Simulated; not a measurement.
# TiSn (model cell, started as wurtzite): phonon inputs changed

Wanted: the effect of changed and faulty phonon settings on TiSn (model cell, started as wurtzite).

Calculated with an electronic-structure code; DFT PBE, scalar-relativistic, plane waves, PAW.

The structure was built from a prototype and need not be the compound's stable phase.

## (1) The structure

Symmetry: P6_3/mmc, No. 194, hexagonal system. Conventional cell: a = 4.803 Å, b = 4.803 Å, c = 5.465 Å, α = 90.00°, β = 90.00°, γ = 120.00°. Ti has 5 Sn at 2.73 to 2.77 Å nearest. Nearest to Sn lie 5 Ti at 2.73 to 2.77 Å. Farther neighbours are not listed.

## (2) Modes at Γ

The cell comes from relaxations at this level that are not shown. The zone centre comes first: it holds the modes that light can see, as far as symmetry allows. No field response is asked, since the mesh shows no gap.

File input.yaml:

```yaml
crystal:
  lattice:
    - [4.8029546905, 3.2201e-06, 0.0]
    - [-2.4014801339, 4.1594791652, 0.0]
    - [0.0, 0.0, 5.4645909251]
  atoms:
    - { symbol: Ti, position: [0.3333333333, 0.6666666667, -0.0625] }
    - { symbol: Ti, position: [0.6666666667, 0.3333333333, 0.4375] }
    - { symbol: Sn, position: [0.3333333333, 0.6666666667, 0.4375] }
    - { symbol: Sn, position: [0.6666666667, 0.3333333333, 0.9375] }
kpoints:
  mp_grid: { grid: [12, 12, 8] }
hamiltonian:
  xc: pbe
scf:
  occupations: { method: methfessel_paxton, width: 0.2 }
output:
  eigenvalues: true
phonons:
  method: dfpt
```

Command:

```bash
$ dft run input.yaml --threads 4 --pin off --max-ram 7168MiB --backend cpu --events-out ev --progress --plain --runs-dir out
```

Numbers of over 12 decimals in the logs are rounded to 6 here.

The log of the run:

```text
Engine: dft, aarch64-unknown-linux-gnu
Pseudopotentials: kind: paw
Pseudopotential: Ti, paw, valence charge 12, recommended cutoff 420 eV (normal), Ti.paw
Pseudopotential: Sn, paw, valence charge 14, recommended cutoff 420 eV (normal), Sn.paw
Functional definition: PBE
  parameter kappa = 0.804
  parameter beta = 0.066725
  exchange = pbe_x(kappa = kappa, mu = beta*pi^2/3)
  correlation = pbe_c(beta = beta)
Crystal: 4 atoms, lattice volume = 109.170 Å³
Basis set: ecut = 420 eV, 2119 PW (Γ), exchange–correlation on 72×72×80 points (8 copies of the dense FFT grid, shifted against one another)
Bands: 32, of which v1, the nominal top of the filled ones, is band 26 counted from 1 (25 counted from 0)
Symmetry: 24 space group operations
k-points: 320 of 1152 (irreducible under 2 space group operations, time reversal used)
Non-local potential: Ti, projectors of the file, l = 0: 3, l = 1: 2, l = 2: 3, l = 3: 1
Non-local potential: Sn, projectors of the file, l = 0: 2, l = 1: 2, l = 2: 2, l = 3: 2
PAW form: soft (Blöchl's): semilocal exchange-correlation on the pseudo side does not see the compensation charge
PAW one-centre angular grid: Ti, 590 points (default); XC on 64 Gauss nodes
PAW one-centre angular grid: Sn, 590 points (default); XC on 64 Gauss nodes
Initial density: superposition of atomic densities (neutral atoms: chi_scale 0, normalization atom), corrected by the library's trained network
Initial wavefunctions: pseudopotential atomic-orbital guess
Functional: x = pbe(κ = 0.804, μ = 0.219515), c = pbe(β = 0.066725)
SCF iter   1: F=—  HF=-17046.841314 eV  |F-HF|=—  |Δ(HF+E_count)|=         —  Δρ=7.96e-3  dr2=8.63e-2  ethr=1.77e-3  ⟨swp⟩=5.8  Hψ=43019  notcnv=0
preconditioner: auto → LDOS  [metal: Δε(μ)=0.003 eV  Ē_g=13.882 eV  σ=0.200 eV  W_gap=0.01  n_scr=22 (ndim 8)  ℏωp=21.3 eV  f_vac=0.066  D(μ)=1.15/eV (n_scr^D=2)  β→1.0]
SCF iter   2: F=—  HF=-17046.863303 eV  |F-HF|=—  |Δ(HF+E_count)|=   2.20e-2  S|Δr|=    0.00e0  Δρ=1.21e-2  dr2=2.22e-1  ethr=1.66e-4  ⟨swp⟩=2.1  Hψ=22897  notcnv=0
SCF iter   3: F=—  HF=-17046.824913 eV  |F-HF|=—  |Δ(HF+E_count)|=   3.84e-2  S|Δr|=    0.00e0  Δρ=2.32e-3  dr2=6.96e-3  ethr=1.66e-4  ⟨swp⟩=2.0  Hψ=19675  notcnv=0
SCF iter   4: F=—  HF=-17046.823511 eV  |F-HF|=—  |Δ(HF+E_count)|=   1.40e-3  S|Δr|=    0.00e0  Δρ=2.67e-4  dr2=9.33e-5  ethr=1.34e-5  ⟨swp⟩=2.0  Hψ=11979  notcnv=0
SCF iter   5: F=—  HF=-17046.823518 eV  |F-HF|=—  |Δ(HF+E_count)|=   7.34e-6  S|Δr|=    0.00e0  Δρ=4.52e-5  dr2=2.23e-6  ethr=1.79e-7  ⟨swp⟩=2.0  Hψ=17715  notcnv=0
SCF iter   6: F=—  HF=-17046.823517 eV  |F-HF|=—  |Δ(HF+E_count)|=   1.14e-6  S|Δr|=    0.00e0  Δρ=1.02e-5  dr2=8.88e-8  ethr=4.29e-9  ⟨swp⟩=3.0  Hψ=19533  notcnv=0
SCF iter   7: F=—  HF=-17046.823517 eV  |F-HF|=—  |Δ(HF+E_count)|=   3.44e-9  S|Δr|=    0.00e0  Δρ=1.92e-6  dr2=3.62e-9  ethr=1.71e-10  ⟨swp⟩=2.2  Hψ=17420  notcnv=0
SCF iter   8: F=—  HF=-17046.823517 eV  |F-HF|=—  |Δ(HF+E_count)|=  2.73e-10  S|Δr|=    0.00e0  Δρ=2.25e-7  dr2=2.81e-11  ethr=6.97e-12  ⟨swp⟩=2.0  Hψ=16042  notcnv=0
SCF iter   9: F=-17046.823517 eV  HF=-17046.823517 eV  |F-HF|=7.28e-12  |Δ(HF+E_count)|=  5.09e-11  S|Δr|=    0.00e0  Δρ=2.96e-8  dr2=8.42e-13  ethr=1.00e-12  ⟨swp⟩=6.1  Hψ=43964  notcnv=0
SCF 1 converged in 9 iterations: F = -17046.823517 eV  dr2 = 8.42e-13
  greatest PAW one-centre occupation: 0.999 electrons in one spin orbital (limit 2), on the Ti atom at site 1 (counted from 0), in its partial waves of l = 0
DFPT response loops at Γ: preconditioner auto → Kerker (q_TF=auto, 2.411 Å⁻¹) (partly filled bands, converged f_vac=0.061); β = 1.00, the filter's whole step (`scf.mixing.beta` (0.50) is not read by the response loops under this deck's `scf.mixing.preconditioner`; to damp them name `kerker` or `kerker_dos`, under which they read `scf.mixing.beta`, and type it under 1.00, their step now; both keys bind the ground state too); Broyden in place of MSR1
SCF converged after 9 iterations
Stability not checked: this state was not tested for a lower state beside it, because cold or Methfessel-Paxton smearing, or corrected tetrahedra, fill the levels in a way that the test cannot read (fill_not_monotonic; see scf.lower_state_search)
Free energy (F): -17046.823517 eV
Harris-Foulkes:  -17046.823517 eV  (|F-HF|=7.28e-12)
Internal energy: -17046.831181 eV  (E = F + TS)
E sigma→0 (E₀):  -17046.825433 eV
Entropy (-TS):   0.007664 eV (1.916 meV/atom)
Fermi energy:    8.571985 eV
--- Per-component energies (eV) ---
  E_band       = -642.523556
  E_kinetic    = 917.410842
  E_local      = -4467.805189  (includes V_loc(G=0)·N_el)
  E_nonlocal   = -44.858953
  E_hartree    = 2221.895404
  E_xc         = -957.832787
  E_vxc        = -433.352370  (∫ρ·V_xc dr)
  E_paw        = -10371.162197  (= ΣΔE_a)
  E_vpaw       = -1057.708961  (= ΣTr[D̂ρ^β])
  E_aug_tail   = 0.000259  (compensation charges beyond the density's cutoff)
  E_ewald      = -4344.478559
  E_smearing   = 0.007664  (= −TS)
  E_closure    = -0.000000  (closes the sum)
  Σ components = -17046.823517   (vs F -17046.823517, Δ=0.00e0)
--- Band table (eV; the first three rows and the last of 320) ---
  k-point 0: bands = [... 22 lower, 7.0473, 7.5552, 7.5552, 8.7530, 8.7530, 9.2873, 9.7140, 9.7140, ... 2 higher]
  k-point 1: bands = [... 22 lower, 7.0321, 7.4749, 7.4749, 8.8553, 8.8553, 9.0555, 9.7290, 9.7290, ... 2 higher]
  k-point 2: bands = [... 22 lower, 7.0033, 7.3072, 7.3072, 8.4403, 9.0852, 9.0852, 9.7392, 9.7392, ... 2 higher]
  k-point 319: bands = [... 22 lower, 6.9568, 6.9568, 7.8378, 7.8378, 9.0243, 9.0243, 9.5239, 9.5239, ... 2 higher]
--- Phonons (Γ-DFPT): 4 representative perturbations + reference, on 320 of 1152 k-points (Σ response iterations 12) ---
  k mesh reduced under 2 symmetry operations, with k and −k counted as one. Each operation leaves every solved perturbation unchanged. A smaller set is not used because it would not reduce the number of displacements times k-points to solve
  ASR residual: 2.364e-5 → 0.000e0 eV/Å²; symmetrization residual: 1.665e-4 eV/Å²
  ASR residual per site (eV/Å²): 1.97e-5 1.97e-5 2.36e-5 2.36e-5
  Γ frequencies (cm⁻¹): 0.00 0.00 0.00 47.58 75.58 75.58 211.94 211.94 216.73 216.73 256.86 265.23
  non-analytic LO–TO correction: not included (Born effective charges unavailable; polar crystals: no LO–TO splitting at Γ)
```

The job ended after 4.7 min (4 threads of Arm Neoverse N1, shared host; peak memory 3.8 GiB; 18 min of CPU time).

This step gave:

```yaml
volume_per_atom: 27.29 Å³
gap_on_the_k_mesh: 0 eV
sum_rule_residual_before_enforcement: 2.36e-5 eV/Å²
point_group: 6/mmm
highest_optical_mode_at_the_zone_centre_no_lo_to_term: 265.2 cm⁻¹
lowest_optical_zone_centre_mode: 47.58 cm⁻¹
```

Patterns of degenerate modes are one choice out of their space. Modes at Γ, with each element's share of the kinetic energy:

```csv
mode,frequency (cm⁻¹),symmetry,Ti %,Sn %
1,0.0,acoustic,29,71
2,0.0,acoustic,29,71
3,0.0,acoustic,29,71
4,47.6,B1g,33,67
5,75.6,E2g,25,75
6,75.6,E2g,25,75
7,211.9,E2g,75,25
8,211.9,E2g,75,25
9,216.7,E1u,71,29
10,216.7,E1u,71,29
11,256.9,A2u,71,29
12,265.2,B1g,67,33
```

Displacements in mode 4 (47.6 cm⁻¹), the largest set to 1:
```
Ti1  0.00  0.00 -1.00
Ti2  0.00  0.00  1.00
Sn3  0.00  0.00 -0.91
Sn4  0.00  0.00  0.91
```

Displacements in mode 7 (211.9 cm⁻¹), the largest set to 1:
```
Ti1  1.00  0.00  0.00
Ti2 -1.00  0.00  0.00
Sn3  0.36  0.00  0.00
Sn4 -0.36  0.00  0.00
```

Before it was imposed, the acoustic sum rule was missed by 2.4e-5 eV/Å². Small misses are needed for a sound result but don't prove that mesh and cutoff are converged. The lowest optical mode is real, 47.6 cm⁻¹.

## (3) The dispersion

The mesh has a single point along some directions, so zone-edge points there are not solved. Linear response on a 2×2×1 q mesh gives force constants as far as a supercell of that size would.

input.yaml, as its differences from that of step 2:

```diff
@@ -20 +20,9 @@
   method: dfpt
+  qmesh: [2, 2, 1]
+  temperatures: { t_max: 1000, t_step: 50 }
+  qpath:
+    path:
+      - [[0.0, 0.0, 0.0], [0.5, 0.0, 0.0], [0.33333333, 0.33333333, 0.0], [0.0, 0.0, 0.0], [0.0, 0.0, 0.5], [0.5, 0.0, 0.5], [0.33333333, 0.33333333, 0.5], [0.0, 0.0, 0.5]]
+      - [[0.5, 0.0, 0.5], [0.5, 0.0, 0.0]]
+      - [[0.33333333, 0.33333333, 0.5], [0.33333333, 0.33333333, 0.0]]
+    npoints: 10
```

The log of the run:

```text
[...]
Crystal: 4 atoms, lattice volume = 109.170 Å³
Basis set: ecut = 420 eV, 2119 PW (Γ), exchange–correlation on 72×72×80 points (8 copies of the dense FFT grid, shifted against one another)
Bands: 32, of which v1, the nominal top of the filled ones, is band 26 counted from 1 (25 counted from 0)
Symmetry: 24 space group operations
k-points: 95 of 1152
[...]
SCF iter   1: F=—  HF=-17046.841295 eV  |F-HF|=—  |Δ(HF+E_count)|=         —  Δρ=7.96e-3  dr2=8.63e-2  ethr=1.77e-3  ⟨swp⟩=5.9  Hψ=12826  notcnv=0
[...]
SCF iter   9: F=-17046.823517 eV  HF=-17046.823517 eV  |F-HF|=0.00e0  |Δ(HF+E_count)|=  5.82e-11  S|Δr|=    0.00e0  Δρ=2.94e-8  dr2=8.27e-13  ethr=1.00e-12  ⟨swp⟩=6.1  Hψ=12984  notcnv=0
SCF 1 converged in 9 iterations: F = -17046.823517 eV  dr2 = 8.27e-13
[...]
phonons: the bands overlap, so this run is a metal and interpolates without the dipole-dipole term. If the crystal is really an insulator or semiconductor, its LO-TO splitting is missing
NSCF: frozen V_eff on 95 k-points
[...]
DFPT response loops at q = (0, 0, 0) (fractional): preconditioner auto → Kerker (q_TF=auto, 2.411 Å⁻¹) (partly filled bands, converged f_vac=0.061); β = 1.00, the filter's whole step (`scf.mixing.beta` (0.50) is not read by the response loops under this deck's `scf.mixing.preconditioner`; to damp them name `kerker` or `kerker_dos`, under which they read `scf.mixing.beta`, and type it under 1.00, their step now; both keys bind the ground state too); Broyden in place of MSR1
[...]
SCF converged after 9 iterations
[...]
Free energy (F): -17046.823517 eV
[...]
Internal energy: -17046.831181 eV  (E = F + TS)
E sigma→0 (E₀):  -17046.825433 eV
Entropy (-TS):   0.007664 eV (1.916 meV/atom)
Fermi energy:    8.571985 eV
[...]
--- Band table (eV; the first three rows and the last of 95) ---
  k-point 0: bands = [... 22 lower, 7.0473, 7.5552, 7.5552, 8.7530, 8.7530, 9.2873, 9.7140, 9.7140, ... 2 higher]
  k-point 1: bands = [... 22 lower, 7.0321, 7.4749, 7.4749, 8.8553, 8.8553, 9.0555, 9.7290, 9.7290, ... 2 higher]
  k-point 2: bands = [... 22 lower, 7.0033, 7.3072, 7.3072, 8.4403, 9.0852, 9.0852, 9.7392, 9.7392, ... 2 higher]
  k-point 94: bands = [... 22 lower, 6.7807, 6.7807, 7.9406, 7.9406, 8.8842, 8.8842, 9.5937, 9.5937, ... 2 higher]
--- Phonons (Γ-DFPT): 4 representative perturbations + reference (Σ response iterations 12) ---
  ASR residual: 2.927e-5 → 0.000e0 eV/Å²; symmetrization residual: 1.239e-5 eV/Å²
  ASR residual per site (eV/Å²): 2.02e-5 2.02e-5 2.93e-5 2.93e-5
[...]
--- Phonons (arbitrary-q DFPT): 2 irreducible q on the 2×2×1 mesh ---
  q = [0.0000, 0.0000, 0.0000] (star 1, of the zone-centre solve; hermiticity 2.61e-6, symmetrization 3.11e-7): -0.00 0.00 0.00 47.58 75.58 75.58 211.94 211.94 216.73 216.73 256.86 265.23
  q = [0.0000, -0.5000, 0.0000] (star 3, 6 solved perturbations in 1910 linear systems a pass and spin channel, the states on 370 of 1152 k-point pairs; hermiticity 1.59e-6, symmetrization 8.42e-7): 10.26 29.05 43.85 70.21 111.00 120.71 195.12 205.19 218.13 229.87 267.01 270.10
  sum rule: each row above includes the acoustic sum rule's correction from the zone centre's row sums; it moved no ω² by more than (0.34 cm⁻¹)²
  mesh force constants: q→R imaginary residual 1.18e-17; ASR residual 2.927e-5 → 0.000e0 eV/Å²; symmetrization residual 5.329e-15 eV/Å²
  interpolated dispersion: 93 rows × 12 modes
  density of states and harmonic sums: on the 16×16×11 q-mesh, interpolated from the force constants of a 2×2×1 supercell (no non-analytic term)
  largest difference from the sums on the solved wave vectors: F 2.39e-2 eV, S 9.93e-5 and C_V 6.45e-5 eV/K
  zero-point energy: 0.113872 eV/cell   skipped modes (ω ≤ 0): 3   left out of the sums: 8.88e-5 of the cell's modes: C_V's classical limit lies that fraction below 3 k_B per atom; for a crystal, a wire or a layer, F and S can be off by more, and a phonons.interpolated_qmesh denser along its periods is the remedy for the sampling
```

Elapsed: 9.5 min, on 4 threads; peak memory 3.3 GiB.

This step gave:

* sum-rule residual before enforcement: 2.93e-5 eV/Å²
* lowest mode on the q mesh (acoustic modes at Γ apart): 10.26 cm⁻¹
* highest frequency at a solved wavevector (no LO-TO term at Γ): 270.1 cm⁻¹

Frequencies (cm⁻¹) solved at each irreducible wavevector; negative means imaginary. Frequencies by wavevector, by row:

```csv
q in reciprocal lattice units,star,mode 1,mode 2,mode 3,mode 4,mode 10,mode 11,mode 12
0 0 0,1,0,0,0,47.6,216.7,256.9,265.2
0 -0.5 0,3,10.3,29.1,43.9,70.2,229.9,267,270.1
```

Symmetry leaves 2 wavevectors to solve. The lowest mode among them, the acoustic zeros apart, lies at q = (0, -0.5, 0) and is real, 10.3 cm⁻¹.

## (4) Test: one atom moved

The change under test: one atom moved. Away from rest the second derivatives are not those of a minimum. Against the base run the input also has no q mesh and a cap on SCF iterations.

File input.yaml:

```yaml
crystal:
  lattice:
    - [4.8029546905, 3.2201e-06, 0.0]
    - [-2.4014801339, 4.1594791652, 0.0]
    - [0.0, 0.0, 5.4645909251]
  atoms:
    - { symbol: Ti, position: [0.3499897405, 0.6666666538, -0.0625] }
    - { symbol: Ti, position: [0.6666666667, 0.3333333333, 0.4375] }
    - { symbol: Sn, position: [0.3333333333, 0.6666666667, 0.4375] }
    - { symbol: Sn, position: [0.6666666667, 0.3333333333, 0.9375] }
kpoints:
  mp_grid: { grid: [12, 12, 8] }
hamiltonian:
  xc: pbe
scf:
  occupations: { method: methfessel_paxton, width: 0.2 }
  max_iter: 80
output:
  eigenvalues: true
phonons:
  method: dfpt
```

The log of the run:

```text
zone centre: on kpoints.mp_grid the ground state, and the responses unless they are solved on pairs of k-points, stand on 370 of the mesh's 1152 k-points, reduced under 2 symmetry operations, with k and −k counted as one. Each operation leaves every solved displacement unchanged or reverses it
Engine: dft, aarch64-unknown-linux-gnu
Pseudopotentials: kind: paw
Pseudopotential: Ti, paw, valence charge 12, recommended cutoff 420 eV (normal), Ti.paw
Pseudopotential: Sn, paw, valence charge 14, recommended cutoff 420 eV (normal), Sn.paw
Functional definition: PBE
  parameter kappa = 0.804
  parameter beta = 0.066725
  exchange = pbe_x(kappa = kappa, mu = beta*pi^2/3)
  correlation = pbe_c(beta = beta)
Crystal: 4 atoms, lattice volume = 109.170 Å³
Basis set: ecut = 420 eV, 2119 PW (Γ), exchange–correlation on 72×72×80 points (8 copies of the dense FFT grid, shifted against one another)
Bands: 32, of which v1, the nominal top of the filled ones, is band 26 counted from 1 (25 counted from 0)
Symmetry: 2 space group operations
k-points: 370 of 1152 (time reversal used)
Non-local potential: Ti, projectors of the file, l = 0: 3, l = 1: 2, l = 2: 3, l = 3: 1
Non-local potential: Sn, projectors of the file, l = 0: 2, l = 1: 2, l = 2: 2, l = 3: 2
PAW form: soft (Blöchl's): semilocal exchange-correlation on the pseudo side does not see the compensation charge
PAW one-centre angular grid: Ti, 590 points (default); XC on 64 Gauss nodes
PAW one-centre angular grid: Sn, 590 points (default); XC on 64 Gauss nodes
Initial density: superposition of atomic densities (neutral atoms: chi_scale 0, normalization atom), corrected by the library's trained network
Initial wavefunctions: pseudopotential atomic-orbital guess
Functional: x = pbe(κ = 0.804, μ = 0.219515), c = pbe(β = 0.066725)
SCF iter   1: F=—  HF=-17046.821734 eV  |F-HF|=—  |Δ(HF+E_count)|=         —  Δρ=7.92e-3  dr2=8.55e-2  ethr=1.77e-3  ⟨swp⟩=5.8  Hψ=49738  notcnv=0
preconditioner: auto → LDOS  [metal: Δε(μ)=0.000 eV  Ē_g=13.882 eV  σ=0.200 eV  W_gap=0.00  n_scr=22 (ndim 8)  ℏωp=21.3 eV  f_vac=0.065  D(μ)=1.14/eV (n_scr^D=2)  β→1.0]
SCF iter   2: F=—  HF=-17046.844285 eV  |F-HF|=—  |Δ(HF+E_count)|=   2.26e-2  S|Δr|=    0.00e0  Δρ=1.21e-2  dr2=2.25e-1  ethr=1.65e-4  ⟨swp⟩=2.1  Hψ=26438  notcnv=0
SCF iter   3: F=—  HF=-17046.805521 eV  |F-HF|=—  |Δ(HF+E_count)|=   3.88e-2  S|Δr|=    0.00e0  Δρ=2.34e-3  dr2=7.09e-3  ethr=1.65e-4  ⟨swp⟩=2.0  Hψ=22990  notcnv=0
SCF iter   4: F=—  HF=-17046.804088 eV  |F-HF|=—  |Δ(HF+E_count)|=   1.43e-3  S|Δr|=    0.00e0  Δρ=2.68e-4  dr2=9.40e-5  ethr=1.36e-5  ⟨swp⟩=2.0  Hψ=13869  notcnv=0
SCF iter   5: F=—  HF=-17046.804095 eV  |F-HF|=—  |Δ(HF+E_count)|=   6.42e-6  S|Δr|=    0.00e0  Δρ=4.89e-5  dr2=2.79e-6  ethr=1.81e-7  ⟨swp⟩=2.0  Hψ=20713  notcnv=0
SCF iter   6: F=—  HF=-17046.804101 eV  |F-HF|=—  |Δ(HF+E_count)|=   6.58e-6  S|Δr|=    0.00e0  Δρ=1.66e-5  dr2=3.41e-7  ethr=5.37e-9  ⟨swp⟩=2.0  Hψ=18364  notcnv=0
SCF iter   7: F=—  HF=-17046.804101 eV  |F-HF|=—  |Δ(HF+E_count)|=   7.52e-8  S|Δr|=    0.00e0  Δρ=3.74e-6  dr2=8.98e-9  ethr=6.56e-10  ⟨swp⟩=2.0  Hψ=18164  notcnv=0
SCF iter   8: F=—  HF=-17046.804101 eV  |F-HF|=—  |Δ(HF+E_count)|=   6.24e-9  S|Δr|=    0.00e0  Δρ=1.28e-6  dr2=1.85e-9  ethr=1.73e-11  ⟨swp⟩=2.0  Hψ=21967  notcnv=0
SCF iter   9: F=—  HF=-17046.804101 eV  |F-HF|=—  |Δ(HF+E_count)|=  4.58e-10  S|Δr|=    0.00e0  Δρ=4.00e-7  dr2=1.35e-10  ethr=3.56e-12  ⟨swp⟩=2.0  Hψ=18506  notcnv=0
SCF iter  10: F=—  HF=-17046.804101 eV  |F-HF|=—  |Δ(HF+E_count)|=  7.28e-12  S|Δr|=    0.00e0  Δρ=9.49e-8  dr2=1.93e-11  ethr=1.00e-12  ⟨swp⟩=2.0  Hψ=12961  notcnv=0
SCF iter  11: F=-17046.804101 eV  HF=-17046.804101 eV  |F-HF|=3.64e-12  |Δ(HF+E_count)|=    0.00e0  S|Δr|=    0.00e0  Δρ=2.21e-8  dr2=7.68e-13  ethr=1.00e-12  ⟨swp⟩=5.6  Hψ=46818  notcnv=0
SCF 1 converged in 11 iterations: F = -17046.804101 eV  dr2 = 7.68e-13
[...]
DFPT response loops at Γ: preconditioner auto → Kerker (q_TF=auto, 2.411 Å⁻¹) (partly filled bands, converged f_vac=0.060); β = 1.00, the filter's whole step (`scf.mixing.beta` (0.50) is not read by the response loops under this deck's `scf.mixing.preconditioner`; to damp them name `kerker` or `kerker_dos`, under which they read `scf.mixing.beta`, and type it under 1.00, their step now; both keys bind the ground state too); Broyden in place of MSR1
```

The job ended after 14 min (4 threads; peak memory 4.4 GiB).

The run was cut off at the time limit after its SCF cycle had converged; no result of it is taken.

The program's message: “Warning: RAYON”

The fault put into the input: an atom off its rest position.

[end of part 1 of 2]

[Logs are printed without paths, hosts, clocks, repeated set-up lines and the standing remarks that a program may print on its own settings, such as how far it seeks lower states.]

[Hosts, paths, dates, database ids (printed as entryN), source tags and the programs' standing remarks are cut or masked in the printed files.]
